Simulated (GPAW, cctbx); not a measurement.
## Reading charge transfer from structure factors

NaTlS, P6_3/mmc (no. 194), a = 5.1192 Å, b = 5.1192 Å, c = 7.0254 Å, α = 90.00°, β = 90.00°, γ = 120.00°.

```csv
atom,mult.,x,y,z
Tl1,2,1/3,2/3,3/4
S1,2,2/3,1/3,3/4
Na1,2,0,0,1/2
```

The cell comes from substitution in a known structure type and wasn't matched to any measured phase.

Absolute values of the static structure factors of the conventional cell from DFT (PBE, GPAW) against free spherical atoms, in electrons:

| hkl | d (Å) | free atoms | crystal |
| --- | --- | --- | --- |
| 100 | 4.433 | 70.45 | 70.87 |
| 101 | 3.749 | 105.82 | 105.39 |
| 002 | 3.513 | 154.43 | 154.97 |
| 102 | 2.753 | 99.09 | 99.11 |
| 110 | 2.560 | 177.63 | 177.59 |
| 200 | 2.217 | 61.33 | 61.37 |
| 201 | 2.114 | 96.32 | 96.40 |
| 103 | 2.071 | 95.82 | 95.98 |
| 112 | 2.069 | 135.70 | 135.52 |
| 202 | 1.875 | 87.75 | 87.77 |

**Question.** Which way does charge move, and which reflections show it best?

Project each element's phase sum on the total phase. At low angle |F| should rise if density moves to atoms that scatter in phase and fall if it moves to atoms that scatter against it.

| hkl | Tl in phase | S in phase | Na in phase | change (e) | (%) |
| --- | --- | --- | --- | --- | --- |
| 100 | +1.0 | +1.0 | -2.0 | +0.42 | +0.6 |
| 101 | +1.7 | -1.7 | 0.0 | -0.42 | -0.4 |
| 002 | +2.0 | +2.0 | -2.0 | +0.54 | +0.4 |
| 102 | +1.0 | +1.0 | +2.0 | +0.02 | 0.0 |
| 110 | +2.0 | +2.0 | +2.0 | -0.04 | 0.0 |
| 200 | +1.0 | +1.0 | -2.0 | +0.03 | +0.1 |
| 201 | +1.7 | -1.7 | 0.0 | +0.09 | +0.1 |
| 103 | +1.7 | -1.7 | 0.0 | +0.15 | +0.2 |

Low-angle reflections that set elements apart and change by more than 0.05 e: 100, 101, 002, 201 and 103. The real-space density gives Voronoi charges Tl +0.14, S -0.43, Na +0.29 e. The signs that these charges predict hold for 100, 101 and 002 and fail for 201 and 103, so the simple rule can't give the direction here. The reflections see the density near the nuclei and the atoms' change of size and shape; Voronoi cells count what crosses the midplanes.

Run times and hardware (NaTlS), on shared hosts:

| program | run | level | atoms | k-mesh | cutoff | hardware | wall time |
| --- | --- | --- | --- | --- | --- | --- | --- |
| GPAW | relaxation | PBE | 6 | 3×3×2 | 570 eV | 4 MPI ranks of Arm Neoverse V1 | 98 s |
| GPAW | SCF and density | PBE | 6 | 4×4×3 | 450 eV | 4 MPI ranks of Arm Neoverse V1 | 13 s |
| cctbx | structure factors | – | – | – | – | 1 thread of Arm Neoverse V1 | 0.31 s |

Each time is that of one step. Some steps read the files of earlier runs, which need not all be listed here.

[Outputs are excerpts: Python notices, other lines and further rows are left out; steps that failed or that the build refused (PBEsol, TPSS) are not shown.]

[Logs are printed without paths, hosts, clocks, repeated set-up lines and the standing remarks that a program may print on its own settings, such as how far it seeks lower states.]
